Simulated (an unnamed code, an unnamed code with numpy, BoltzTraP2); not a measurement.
# Carriers in LiTlBr2 (invented, alpha-NaFeO2 type), part 3 of 3

Wanted: the gap, valleys, effective masses and constant-relaxation-time transport of LiTlBr2 (invented, alpha-NaFeO2 type).

unnamed code; DFT PBE, scalar-relativistic, plane waves, PAW.

So far, gap on the ground-state mesh (eV): step 2 (a first look on a coarse mesh) 2.73; step 3 (rough relaxation) 2.30; step 4 (relaxing the structure) 2.30; step 5 (tight relaxation) 2.30; step 6 (bands over the whole zone) 2.30. The relaxed cell has a = 4.223, c = 22.493 Å (conventional setting).

## 8. Search between mesh points

Contents of input.yaml:

```yaml
crystal:
  lattice:
    - [2.1117154398, 1.2191994777, 7.4977603835]
    - [-2.1117154398, 1.2191994777, 7.4977603835]
    - [0.0, -2.4383989553, 7.4977603836]
  atoms:
    - { symbol: Li, position: [1.0, 0.0, 0.0] }
    - { symbol: Tl, position: [0.5, 0.5, 0.5] }
    - { symbol: Br, position: [0.2672834108, 0.2672834108, 0.2672834108] }
    - { symbol: Br, position: [0.7327165892, 0.7327165892, 0.7327165892] }
kpoints:
  mp_grid: { grid: [9, 9, 9] }
hamiltonian:
  xc: pbe
scf:
  occupations: { method: gaussian, width: 0.01 }
  n_extra_bands: 10
output:
  eigenvalues: true
  eigenstates:
    kpoints:
      - [-0.000348996, 0.18961013, -0.18904689]
      - [0.005067055, 0.18419408, -0.18904689]
      - [0.002777962, 0.192737089, -0.195300807]
      - [0.018880986, 0.208840113, -0.169816908]
      - [0.005691824, 0.187991498, -0.193469077]
      - [0.001269637, 0.183569311, -0.184624704]
      - [0.017078381, 0.199378055, -0.17544924]
      - [-0.010116921, 0.172182753, -0.202644541]
      - [0.015459748, 0.205418875, -0.179871426]
      - [-0.011735553, 0.178223573, -0.207066728]
      - [-0.005765047, 0.195026181, -0.18904689]
      - [-0.003475954, 0.186483172, -0.182792974]
      - [-0.019578978, 0.170380148, -0.208276873]
      - [-0.006389816, 0.191228763, -0.184624704]
      - [-0.001967629, 0.19565095, -0.193469077]
      - [-0.017776373, 0.179842206, -0.202644541]
      - [0.009418929, 0.207037508, -0.17544924]
      - [-0.01615774, 0.173801386, -0.198222354]
      - [0.011037562, 0.200996688, -0.171027053]
checkpoint:
  read: start.run
  write: ck
  compress: false
  write_wavefunctions: false
  write_every: 100000
```

Command:

```bash
$ dft run input.yaml --threads 2 --pin off --max-ram 5120MiB --backend cpu --events-out ev --progress --plain --runs-dir out
```

Numbers of over 12 decimals in the logs are rounded to 6 here.

Output:

```text
[...]
Crystal: 4 atoms, lattice volume = 115.823 Å³
Basis set: ecut = 420 eV, 2239 PW (Γ), FFT grids on a1−a3, a2−a3, a3
Bands: 25, of which v1, the nominal top of the filled ones, is band 15 counted from 1 (14 counted from 0)
Symmetry: 12 space group operations
[...]
k-points: 85 of 729
[...]
--- Band table (eV; the first three rows and the last of 85) ---
  k-point 0: bands = [... 11 lower, 2.2085, 2.2085, 2.3385, 2.3385, 7.0657, 9.1912, 9.1912, 9.2160, ... 6 higher]
  k-point 1: bands = [... 11 lower, 2.1256, 2.2071, 2.3195, 2.6453, 7.3223, 8.3706, 9.1877, 9.7479, ... 6 higher]
  k-point 2: bands = [... 11 lower, 1.9588, 2.1479, 2.2378, 2.8586, 7.3889, 7.7039, 9.0848, 10.0211, ... 6 higher]
  k-point 84: bands = [... 11 lower, 2.0480, 2.1770, 2.4022, 3.3513, 6.8265, 8.7190, 9.2215, 9.3507, ... 6 higher]
[key lines of the parts left out:]
SCF converged after 3 iterations
Free energy (F): -17219.870528 eV
Fermi energy:    4.587439 eV
```

Wall time 5.6 s (2 threads of Arm Neoverse V2, shared host); peak memory 0.47 GiB.

## 9. Effective masses

Central differences along 13 directions give the curvature at each extremum. Two step lengths are used, which the caption names.

input.yaml, the sections that differ from step 8:

```yaml
output:
  eigenvalues: true
  eigenstates:
    kpoints:
      - [0.0, -0.5, -0.5]
      - [0.00268872, -0.50268872, -0.5]
      - [0.001552333, -0.498447667, -0.503104666]
      - [0.009546445, -0.490453555, -0.490453555]
      - [0.002998877, -0.500803547, -0.50219533]
      - [0.000803547, -0.502998877, -0.49780467]
      - [0.008651568, -0.495150856, -0.493249644]
      - [-0.004849144, -0.508651568, -0.506750356]
      [... 204 more points cut here ...]
# crystal, kpoints, hamiltonian, scf, checkpoint: as in step 8
```

Output:

```text
[...]
Crystal: 4 atoms, lattice volume = 115.823 Å³
Basis set: ecut = 420 eV, 2239 PW (Γ), FFT grids on a1−a3, a2−a3, a3
Bands: 25, of which v1, the nominal top of the filled ones, is band 15 counted from 1 (14 counted from 0)
Symmetry: 12 space group operations
[...]
k-points: 85 of 729
[...]
SCF iter   3: F=-17219.870528 eV  HF=-17219.870528 eV  |F-HF|=1.82e-10  |Δ(HF+E_count)|=  4.66e-10  Δρ=2.57e-7  dr2=6.04e-11  ethr=1.00e-12  ⟨swp⟩=1.0  Hψ=5572  notcnv=0
SCF 1 converged in 3 iterations: F = -17219.870528 eV  dr2 = 6.04e-11
[...]
SCF converged after 3 iterations
Free energy (F): -17219.870528 eV
[...]
Internal energy: -17219.870528 eV  (E = F + TS)
E sigma→0 (E₀):  -17219.870528 eV
Fermi energy:    4.587439 eV
[...]
--- Band table (eV; the first three rows and the last of 85) ---
  k-point 0: bands = [... 11 lower, 2.2085, 2.2085, 2.3385, 2.3385, 7.0657, 9.1912, 9.1912, 9.2160, ... 6 higher]
  k-point 1: bands = [... 11 lower, 2.1256, 2.2071, 2.3195, 2.6453, 7.3223, 8.3706, 9.1877, 9.7479, ... 6 higher]
  k-point 2: bands = [... 11 lower, 1.9588, 2.1479, 2.2378, 2.8586, 7.3889, 7.7039, 9.0848, 10.0211, ... 6 higher]
  k-point 84: bands = [... 11 lower, 2.0480, 2.1770, 2.4022, 3.3513, 6.8265, 8.7190, 9.2215, 9.3507, ... 6 higher]
```

Run time: 13 s. Hardware: 2 threads; peak memory 0.54 GiB; 25 s of CPU time.

This step gave:

| Property | Result |
| --- | --- |
| gap | 2.211 eV |
| least direct gap at the extrema | 2.994 eV |

Principal masses from central differences at 0.008 and 0.03 1/Å; none where several bands meet, where no mass tensor could be fitted or where the gap at the point is too small for a parabola. Band extrema:

```tsv
band	point	k1	k2	k3	valleys in the zone	degeneracy	E - E_VBM (eV)	direct gap there (eV)	m1 (m_e)	m2 (m_e)	m3 (m_e)	DOS mass of one valley (m_e)	conductivity mass (m_e)	non-parabolicity (1/eV)
conduction	F	0	-0.5	-0.5	3	1	2.211	3.407	0.293	0.508	0.692	0.469	0.439	-
conduction	T	-0.5	-0.5	-0.5	1	1	2.994	2.994	0.336	0.337	0.357	0.343	0.343	-
valence	T	-0.5	-0.5	-0.5	1	1	0	2.994	0.264	1.29	1.29	0.762	0.563	-
valence	Γ-S_0 0.56	0	0.1907	-0.1907	6	1	-0.4828	3.663	0.547	1.09	1.43	0.948	0.871	-
```

Cartesian directions of the cell. Directional masses, by row:

```tsv
band	point	branch from the edge	offset from the edge (eV)	m along 100 (m_e)	m along 010 (m_e)	m along 001 (m_e)	m along 110 (m_e)	m along 101 (m_e)	m along 011 (m_e)	m along 111 (m_e)
conduction	F	1	0	0.489	0.501	0.359	0.485	0.312	0.351	0.319
conduction	T	1	0	0.337	0.337	0.357	0.337	0.346	0.347	0.342
valence	T	1	0	1.29	1.29	0.264	1.29	0.439	0.439	0.563
valence	Γ-S_0 0.56	1	0	0.957	1.22	0.631	0.886	0.6	0.716	0.606
```

Band alignment, in eV, zero at the valence-band maximum:

```tsv
	energy (eV)
conduction F	2.21
conduction T	2.99
valence T	0.00
valence Γ-S_0 0.56	-0.48
```

The refined gap is 2.211 eV, 92 meV under the value on the ground-state mesh, which misses an extremum. Spin–orbit coupling is left out, and with these heavy atoms it can move the edges and change the masses.

## 10. Transport from the interpolated bands

Boltzmann transport with one relaxation time: doping only moves the chemical potential, and τ drops out of the Seebeck and Hall coefficients.

This step: DFT PBE, scalar-relativistic, plane waves, PAW (unnamed code with numpy post-processing).

Numbers from this step:

| Item | Value |
| --- | --- |
| hole density-of-states mass at 300 K | 0.779 m_e, all valleys |
| electron density-of-states mass at 300 K | 0.996 m_e, all valleys; rough where light |
| gap used | 2.211 eV |

Rigid bands, constant relaxation time; rows that the mesh does not resolve are left out; y agrees with x. Transport, by row, the first 40 of 48 rows:

```tsv
T (K)	doping (cm^-3, + holes)	mu - E_VBM (eV)	S x (uV/K)	S z (uV/K)	sigma/tau x (1/(Ω m s))	sigma/tau z (1/(Ω m s))	kappa_e/tau x (W/(m K s))	kappa_e/tau z (W/(m K s))	S² sigma/tau x (W/(m K² s))	S² sigma/tau z (W/(m K² s))	R_H, B along z (cm³/C)	Lorenz number (1e-8 V²/K²)	conductivity mass (m_e)	minority/majority carriers	mean S with tau ~ 1/DOS (uV/K)
300	-1.00e21	2.538	-33.1	-29	4.66e19	5.55e19	3.34e14	3.94e14	5.10e10	4.68e10	-0.00607	2.39	0.569	3.90e-45	-12.3
300	-3.00e20	2.365	-67.8	-64.7	1.54e19	1.99e19	1.05e14	1.34e14	7.07e10	8.32e10	-0.0206	2.26	0.5	1.10e-41	-40.1
300	-1.00e20	2.28	-123.4	-121.2	5.34e18	7.10e18	3.35e13	4.38e13	8.13e10	1.04e11	-0.0621	2.08	0.476	8.50e-40	-86.4
300	-3.00e19	2.226	-207.8	-206.4	1.64e18	2.19e18	9.55e12	1.25e13	7.06e10	9.33e10	-0.208	1.93	0.464	2.30e-38	-164
300	-1.00e19	2.191	-296.2	-295	5.49e17	7.36e17	3.11e12	4.09e12	4.82e10	6.41e10	-0.623	1.87	0.461	2.70e-37	-249.4
300	-3.00e18	2.157	-397.7	-396.5	1.65e17	2.22e17	9.24e11	1.22e12	2.61e10	3.48e10	-2.08	1.85	0.46	3.30e-36	-349.6
300	-1.00e18	2.128	-491.7	-490.5	5.51e16	7.40e16	3.07e11	4.04e11	1.33e10	1.78e10	-6.23	1.84	0.459	3.10e-35	-443.2
300	-1.00e17	2.068	-689.8	-688.7	5.51e15	7.40e15	3.07e10	4.04e10	2.62e9	3.51e9	-62.3	1.84	0.459	3.10e-33	-641.2
300	1.00e17	0.1331	664	651.7	2.18e15	9.25e15	1.25e10	4.75e10	9.62e8	3.93e9	62.8	1.78	0.621	3.10e-33	608.6
300	1.00e18	0.0731	466	453.7	2.18e16	9.24e16	1.25e11	4.76e11	4.74e9	1.90e10	6.28	1.78	0.622	3.00e-35	410.9
300	3.00e18	0.0437	372.3	359.9	6.55e16	2.76e17	3.78e11	1.43e12	9.07e9	3.58e10	2.1	1.79	0.623	3.20e-36	317.6
300	1.00e19	0.009	271.7	259.2	2.18e17	9.12e17	1.28e12	4.82e12	1.61e10	6.13e10	0.629	1.82	0.627	2.50e-37	218.6
300	3.00e19	-0.0293	185.4	172.6	6.57e17	2.67e18	3.98e12	1.48e13	2.26e10	7.94e10	0.21	1.91	0.637	1.90e-38	135.8
300	1.00e20	-0.092	106.4	93	2.19e18	8.17e18	1.44e13	5.02e13	2.48e10	7.07e10	0.0633	2.1	0.674	5.10e-40	63.4
300	3.00e20	-0.1931	59.4	44.8	6.50e18	2.02e19	4.59e13	1.37e14	2.29e10	4.06e10	0.0214	2.29	0.764	3.40e-42	23.2
300	1.00e21	-0.3838	36.4	18.4	2.04e19	4.23e19	1.56e14	3.10e14	2.71e10	1.44e10	0.00647	2.49	1.02	6.40e-46	-6.5
600	-1.00e21	2.529	-65.9	-57.2	4.58e19	5.37e19	6.28e14	7.04e14	1.99e11	1.76e11	-0.00607	2.25	0.582	2.90e-23	-26.6
600	-3.00e20	2.349	-124.2	-118	1.50e19	1.91e19	1.88e14	2.28e14	2.32e11	2.65e11	-0.0206	2.05	0.516	3.20e-21	-80.2
600	-1.00e20	2.25	-199.7	-194.5	5.17e18	6.72e18	6.08e13	7.50e13	2.06e11	2.54e11	-0.062	1.92	0.495	6.40e-20	-150.8
600	-3.00e19	2.172	-295.5	-290.8	1.57e18	2.06e18	1.79e13	2.22e13	1.37e11	1.74e11	-0.207	1.86	0.487	9.70e-19	-243.9
600	-1.00e19	2.11	-387.8	-383.2	5.26e17	6.91e17	5.91e12	7.35e12	7.91e10	1.01e11	-0.621	1.83	0.485	9.60e-18	-335.2
600	-3.00e18	2.046	-490.7	-486.2	1.58e17	2.08e17	1.77e12	2.20e12	3.81e10	4.91e10	-2.07	1.83	0.484	1.10e-16	-437.7
600	-1.00e18	1.989	-585.1	-580.6	5.27e16	6.93e16	5.89e11	7.33e11	1.80e10	2.34e10	-6.21	1.82	0.484	1.00e-15	-532
600	-1.00e17	1.87	-783.4	-778.9	5.27e15	6.93e15	5.89e10	7.33e10	3.24e9	4.20e9	-62.1	1.82	0.484	1.00e-13	-730.3
600	1.00e17	0.3226	761.3	737.9	2.18e15	8.04e15	2.65e10	7.80e10	1.26e9	4.38e9	63.4	1.76	0.682	1.00e-13	693.8
600	1.00e18	0.2032	563	539.6	2.18e16	8.04e16	2.66e11	7.80e11	6.90e9	2.34e10	6.34	1.76	0.682	1.00e-15	495.6
600	3.00e18	0.1457	468.7	445.3	6.53e16	2.41e17	7.98e11	2.34e12	1.43e10	4.77e10	2.11	1.77	0.683	1.10e-16	401.4
600	1.00e19	0.0811	366.2	342.6	2.18e17	7.97e17	2.68e12	7.82e12	2.92e10	9.35e10	0.635	1.78	0.686	9.40e-18	299.1
600	3.00e19	0.0177	275.1	251.1	6.52e17	2.34e18	8.15e12	2.35e13	4.94e10	1.48e11	0.212	1.82	0.695	9.20e-19	208.6
600	1.00e20	-0.0666	183	157.7	2.17e18	7.33e18	2.84e13	7.85e13	7.26e10	1.82e11	0.0638	1.93	0.725	5.40e-20	117.6
600	3.00e20	-0.1777	116.5	88	6.41e18	1.86e19	9.19e13	2.26e14	8.71e10	1.45e11	0.0214	2.17	0.806	2.10e-21	50.5
600	1.00e21	-0.3611	83.1	49.4	2.00e19	4.06e19	3.26e14	6.27e14	1.38e11	9.88e10	0.00637	2.65	1.05	1.80e-23	-6.6
900	-1.00e21	2.512	-96.5	-82.4	4.44e19	5.09e19	8.65e14	8.86e14	4.14e11	3.46e11	-0.00606	2.08	0.605	8.70e-16	-42.6
900	-3.00e20	2.321	-168.3	-158	1.45e19	1.79e19	2.61e14	2.91e14	4.11e11	4.47e11	-0.0205	1.92	0.54	3.40e-14	-113.4
900	-1.00e20	2.203	-251.2	-242	4.98e18	6.28e18	8.58e13	9.74e13	3.14e11	3.68e11	-0.0619	1.84	0.521	4.70e-13	-194.3
900	-3.00e19	2.097	-350.4	-341.7	1.51e18	1.92e18	2.55e13	2.92e13	1.85e11	2.24e11	-0.207	1.81	0.514	6.20e-12	-292.4
900	-1.00e19	2.008	-443.7	-435.1	5.04e17	6.43e17	8.48e12	9.71e12	9.93e10	1.22e11	-0.62	1.79	0.512	5.80e-11	-385.4
900	-3.00e18	1.913	-546.9	-538.4	1.51e17	1.93e17	2.54e12	2.91e12	4.53e10	5.60e10	-2.07	1.79	0.511	6.60e-10	-488.5
900	-1.00e18	1.828	-641.5	-633	5.05e16	6.44e16	8.47e11	9.71e11	2.08e10	2.58e10	-6.2	1.79	0.511	5.90e-9	-583
900	-1.00e17	1.649	-839.8	-831.3	5.05e15	6.45e15	8.47e10	9.71e10	3.56e9	4.46e9	-62	1.79	0.511	6.00e-7	-781.4
```

Mean of the diagonal. Seebeck coefficient against p-type doping:

```tsv
p-type doping (cm^-3)	300 K (μV/K)	600 K (μV/K)	900 K (μV/K)
1.0e17	660	754	818
1.0e18	462	555	620
3.0e18	368	461	525
1.0e19	268	358	422
3.0e19	181	267	330
1.0e20	102	174	234
3.0e20	54.6	107	160
1.0e21	30.4	71.9	111
```

The density of states has structure finer than the step of the table below, so its rows give means over 0.2 eV, whole bins alone (the curve runs from -1.5 to 3.7 eV). Peaks (eV: height): -1.32: 7.92, -0.64: 3.75, 3.02: 2.80.

Density of states against energy, zero at the valence-band maximum; means over each step:

```tsv
energy (eV)	density of states (states/eV/cell)
-1.4	7.37
-1.2	6.34
-1.0	2.09
-0.8	2.48
-0.6	3.16
-0.4	0.692
-0.2	0.297
0.0	0.0587
0.2	0
0.4	0
0.6	0
0.8	0
1.0	0
1.2	0
1.4	0
1.6	0
1.8	0
2.0	0
2.2	0.0709
2.4	0.391
2.6	0.705
2.8	1.25
3.0	2.26
3.2	1.55
3.4	1.22
3.6	1.28
```

Settings: bands on 18×18×18 points, 3241 star functions (5 a point), sums on 120×120×120; no shift of the gap.

The thermal density-of-states mass of electrons, 1.00 mₑ, agrees with 0.98 mₑ from the curvature and the valley count.

## 11. BoltzTraP2

BoltzTraP2 reads the same dense bands, as an independent check.

This step: DFT PBE, scalar-relativistic, plane waves, PAW; rigid bands, constant relaxation time (BoltzTraP2 26.3.1).

Command:

```bash
$ btp2 -vv -n 2 interpolate -m 5 -e -0.11 -E 0.11 boltztrap.boltztrap
$ btp2 -vv -n 2 integrate interpolation.bt2 300:1000:300
```

Output:

```text
[... loader messages cut ...]
INFO    │ successfully loaded a VASP calculation
INFO    │ Fermi energy: 0.168025
INFO    │ Number of independent second-order linear response tensors: 2
INFO    │ Nvalence (before BANDANA) = 30.0
INFO    │ BANDANA output
INFO    │ 9 0.00951058 0.069867 True
INFO    │ 10 0.022856 0.080781 True
INFO    │ 11 0.036552 0.081160 True
INFO    │ 12 0.045792 0.088257 True
INFO    │ 13 0.063585 0.088352 True
INFO    │ 14 0.075535 0.127399 True
INFO    │ 15 0.208652 0.279975 True
INFO    │ 16 0.250656 0.338045 True
INFO    │ Nvalence (after BANDANA chops off low and high lying bands) = 12.0
INFO    │ there are 580 irreducible k points in the input
INFO    │ 2900 irreducible k points have been requested
INFO    │ 12 unique rotations
INFO    │ 34800 total k points in the sphere
INFO    │ 3056 irreducible k points have been generated
INFO    │ the interpolation took 0.99 s
INFO    │ about to save the results to <dir>
INFO    │ saving the results took 0.115 s
INFO    │ successfully loaded a BT2 calculation
INFO    │ Fermi energy: 0.168025
INFO    │ sucessfully loaded interpolation.bt2
INFO    │ rebuilding the bands took 0.772 s
INFO    │ computing the DOS took 0.552 s
INFO    │ smoothing the DOS took 0.000548 s
INFO    │ Temperatures: [300. 600. 900.]
INFO    │ Fermi level from DFT: 0.168025
INFO    │ Refined Fermi level: 0.168105
INFO    │ Intrinsic chemical potential for each T: [0.16810469 0.16810469 0.16810469]
INFO    │ Chemical potentials: [0.03589745 0.03637216 0.03684687 0.03732159 0.0377963  0.03827101
INFO    │  ...
INFO    │ computing the FD moments took 0.143 s
INFO    │ trace output file: interpolation.trace
INFO    │ conductivity/seebeck output file: interpolation.condtens
INFO    │ Hall coefficient output file: interpolation.halltens
INFO    │ JSON output file: interpolation.btj
```

It took 5.8 s on 2 threads; peak memory 0.92 GiB.

Resolved: 1.6 or more steps of the interpolation mesh to the thermal or Fermi wavevector, and some 400 points in the thermal shell; interpolated between the rows of .condtens and .halltens to the stated doping; y agrees with x. Transport, by row:

```tsv
T (K)	doping (cm^-3, + holes)	mu - E_VBM (eV)	S x (uV/K)	S z (uV/K)	sigma/tau x (1/(Ω m s))	sigma/tau z (1/(Ω m s))	kappa_e/tau x (W/(m K s))	kappa_e/tau z (W/(m K s))	R_H xyz, B along z (cm³/C)	resolved by the mesh
300	-1.00e21	2.538	-33.1	-29.4	4.66e19	5.52e19	3.35e14	3.94e14	-0.00607	yes
300	-3.00e20	2.365	-67.1	-64.6	1.53e19	1.99e19	1.05e14	1.35e14	-0.0207	yes
300	-1.00e20	2.281	-123.6	-121.8	5.37e18	7.14e18	3.35e13	4.36e13	-0.0617	yes
300	-3.00e19	2.227	-207.9	-207.6	1.65e18	2.20e18	9.59e12	1.25e13	-0.205	yes
300	-1.00e19	2.191	-296.5	-296.7	5.54e17	7.36e17	3.12e12	4.06e12	-0.617	yes
300	-1.00e18	2.129	-492	-492.6	5.55e16	7.36e16	3.07e11	4.00e11	-6.18	yes
300	1.00e18	0.0733	463.6	454.6	2.17e16	9.19e16	1.28e11	4.72e11	6.32	yes
300	1.00e19	0.009	270	259.6	2.16e17	9.12e17	1.30e12	4.81e12	0.634	yes
300	3.00e19	-0.0295	185.6	172.6	6.48e17	2.68e18	4.04e12	1.48e13	0.213	yes
300	1.00e20	-0.0924	107.8	92.8	2.19e18	8.22e18	1.43e13	5.06e13	0.0634	yes
300	3.00e20	-0.1932	59.6	44.3	6.47e18	2.02e19	4.62e13	1.37e14	0.0215	yes
300	1.00e21	-0.3838	37.3	18.6	2.04e19	4.23e19	1.58e14	3.09e14	0.00649	yes
600	-1.00e21	2.529	-65.8	-57.4	4.58e19	5.36e19	6.28e14	7.05e14	-0.00606	yes
600	-3.00e20	2.349	-124.2	-117.8	1.50e19	1.91e19	1.89e14	2.28e14	-0.0206	yes
600	-1.00e20	2.25	-199.4	-194.4	5.18e18	6.74e18	6.09e13	7.48e13	-0.0618	yes
600	-3.00e19	2.172	-295.3	-291	1.58e18	2.06e18	1.79e13	2.21e13	-0.206	yes
600	-1.00e19	2.111	-387.5	-383.6	5.28e17	6.92e17	5.92e12	7.31e12	-0.618	yes
600	-1.00e18	1.99	-584.8	-581	5.30e16	6.94e16	5.89e11	7.28e11	-6.18	yes
600	1.00e18	0.2032	563.3	539.4	2.17e16	8.07e16	2.66e11	7.79e11	6.37	yes
600	1.00e19	0.0811	366.7	342.4	2.17e17	8.00e17	2.68e12	7.83e12	0.637	yes
600	3.00e19	0.0176	275.7	250.8	6.50e17	2.36e18	8.15e12	2.36e13	0.213	yes
600	1.00e20	-0.0668	183.6	157.3	2.16e18	7.36e18	2.83e13	7.86e13	0.0639	yes
600	3.00e20	-0.1778	116.8	87.7	6.42e18	1.87e19	9.19e13	2.26e14	0.0214	yes
600	1.00e21	-0.361	83.3	49.4	2.00e19	4.05e19	3.26e14	6.26e14	0.00637	yes
900	-1.00e21	2.512	-96.5	-82.5	4.44e19	5.09e19	8.65e14	8.86e14	-0.00606	yes
900	-3.00e20	2.321	-168.3	-157.8	1.45e19	1.79e19	2.62e14	2.91e14	-0.0205	yes
900	-1.00e20	2.203	-251	-241.9	4.98e18	6.29e18	8.59e13	9.73e13	-0.0618	yes
900	-3.00e19	2.097	-350.2	-341.6	1.51e18	1.92e18	2.55e13	2.91e13	-0.206	yes
900	-1.00e19	2.008	-443.5	-435.1	5.05e17	6.44e17	8.49e12	9.69e12	-0.618	yes
900	-1.00e18	1.828	-641.2	-633	5.06e16	6.45e16	8.46e11	9.68e11	-6.19	yes
900	1.00e18	0.3584	632.1	594.7	2.12e16	6.86e16	4.40e11	1.03e12	6.39	yes
900	1.00e19	0.1776	434.8	397.2	2.12e17	6.81e17	4.42e12	1.03e13	0.639	yes
900	3.00e19	0.0877	342.6	304.6	6.35e17	2.01e18	1.34e13	3.10e13	0.213	yes
900	1.00e20	-0.0215	247	207.9	2.11e18	6.34e18	4.54e13	1.03e14	0.0639	yes
900	3.00e20	-0.1457	173.5	132.4	6.19e18	1.64e19	1.40e14	3.03e14	0.0213	yes
900	1.00e21	-0.3259	124	86.1	1.90e19	3.79e19	4.30e14	8.77e14	0.00623	yes
```

Where its mesh resolves the carriers it lies within 2 µV/K of the own sums, in the mean over directions.

## 12. What came out

```yaml
gap: 2.211 eV, indirect
valence_band_maximum: T
conduction_band_minimum: F
electron_masses_m: 0.293, 0.508, 0.692
electron_valleys: 3
hole_masses_m: 0.264, 1.29, 1.29
seebeck_coefficient_at_300_k_n_type_1e19_cm_minus3_x_y_z: -296, -296, -295 µV/K
seebeck_coefficient_at_300_k_p_type_1e19_cm_minus3_x_y_z: 272, 272, 259 µV/K
```

LiTlBr2 (invented, alpha-NaFeO2 type) has an indirect gap of 2.21 eV at this level, from T to F, with conductivity masses of 0.44 mₑ (from the curvature) for electrons and 0.56 mₑ for holes. The conduction valley is anisotropic: its heaviest mass is 2.4 times its lightest. At 1e20 cm⁻³ and 300 K the power factor over τ is larger for electrons, by a factor of 2.2; equal relaxation times are assumed, which favours heavy bands. BoltzTraP2 and the finer own interpolation differ by 0 µV/K in the median over 36 shared points, 1 at most. Between 1e17 and 1e18 cm⁻³ the Seebeck coefficient of holes falls by 198 µV/K, the (k/e) ln 10 = 198 µV/K a decade of a non-degenerate gas. The Lorenz number goes from 1.78 there (1.86 for one parabolic band at constant τ) to 2.49 at 1e21 cm⁻³, near the degenerate limit of 2.44, in 1e-8 V²/K². Semilocal functionals usually give gaps that are too small, and light masses that are too light along with them. Spin–orbit coupling is left out, which can shift and split bands of the heavier elements. The structure was built on a prototype and is not known to exist; its stability against other structures was not tested.

[Launcher and loader lines and one remark on files are left out of these logs.]

[Logs are printed without paths, hosts, clocks, repeated set-up lines and the standing remarks that a program may print on its own settings, such as how far it seeks lower states.]

[Hosts, paths, dates, database ids (printed as entryN), source tags and the programs' standing remarks are cut or masked in the printed files.]
